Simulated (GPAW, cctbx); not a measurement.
# MgO under hydrostatic strain (PBE): the mean inner potential

Strain changes the phase that electron holography measures. Question: does V₀ of MgO scale with the atom density n, as it must for free atoms?

MgO (Fm-3m, 8 atoms in the cube) is run at 7 fixed lattice constants; settings at the smallest: PBE, 600 eV, 10×10×10 k-points, Fermi–Dirac width 0.02 eV. All densities: GPAW, PBE, all-electron density rebuilt from PAW, static atoms, no spin–orbit coupling; “free” means superposed spherical PBE atoms. V₀ of the crystal comes from an unrelaxed slab of 16 atoms, normal [001] (PBE, 500 eV, 4×4×1 k-points, Fermi–Dirac width 0.02 eV).

| a (Å) | n (atoms per 100 Å³) | V₀ free (V) | V₀ crystal (V) |
| --- | --- | --- | --- |
| 4.0858 | 11.729 | 19.82 | 13.77 |
| 4.1496 | 11.196 | 18.91 | 13.20 |
| 4.2560 | 10.377 | 17.53 | 12.32 |
| 4.3113 | 9.983 | 16.87 | 11.90 |
| 4.3667 | 9.608 | 16.23 | 11.49 |
| 4.4262 | 9.226 | 15.59 | 11.07 |

**Problem.** Fit V₀ of the crystal against n and predict it at a = 4.2049 Å.

Take x = n − 10.4. Least squares by hand for V₀ = A + B·x, n = 6: Σx = -0.2810, Σy = 73.750, Σx² = 4.57981, Σxy = 1.466. B = (nΣxy − ΣxΣy)/(nΣx² − (Σx)²) = 1.077, A = (Σy − BΣx)/n = 12.342. Residuals: 0.00, 0.00, 0.00, +0.01, 0.00, -0.01 V.

At x = 0.360 the line gives 12.73 V.

The withheld run gives 12.73 V: the line misses by 0.00 V, on a range of 2.70 V across the series. Its full row: a (Å) 4.2049, n (atoms per 100 Å³) 10.760, V₀ free (V) 18.18, V₀ crystal (V) 12.73.

Free atoms give V₀ ∝ n exactly (1.689 V per unit of n). The crystal follows n^0.91, more slowly: compression draws the valence density in, which takes back part of the gain. Bonding and surfaces lower V₀ by 29 % at the largest cell and 31 % at the smallest. The slab's surface dipoles are part of these values.

Measured cost of this study's runs, whether or not they are used above (MgO), on shared hosts:

| program | run | level | atoms | k-mesh | cutoff | hardware | runs | wall time |
| --- | --- | --- | --- | --- | --- | --- | --- | --- |
| GPAW | SCF and density | PBE | 2 | 10×10×10 | 600 eV | 4 MPI ranks of Arm Neoverse V2 | 1 | 6.1 s |
| cctbx | structure factors | – | – | – | – | 1 thread of Arm Neoverse V2 | 7 | 0.24 to 0.3 s each |
| GPAW | slab of the crystal | PBE | – | 4×4×1 | 500 eV | 4 MPI ranks of Arm Neoverse V2 | 7 | 39 to 50 s each |
| GPAW | SCF and density | PBE | 2 | 9×9×9 | 600 eV | 4 MPI ranks of Arm Neoverse V2 | 6 | 5 to 5.6 s each |

Each time is that of one step. Some steps read the files of earlier runs, which need not all be listed here.
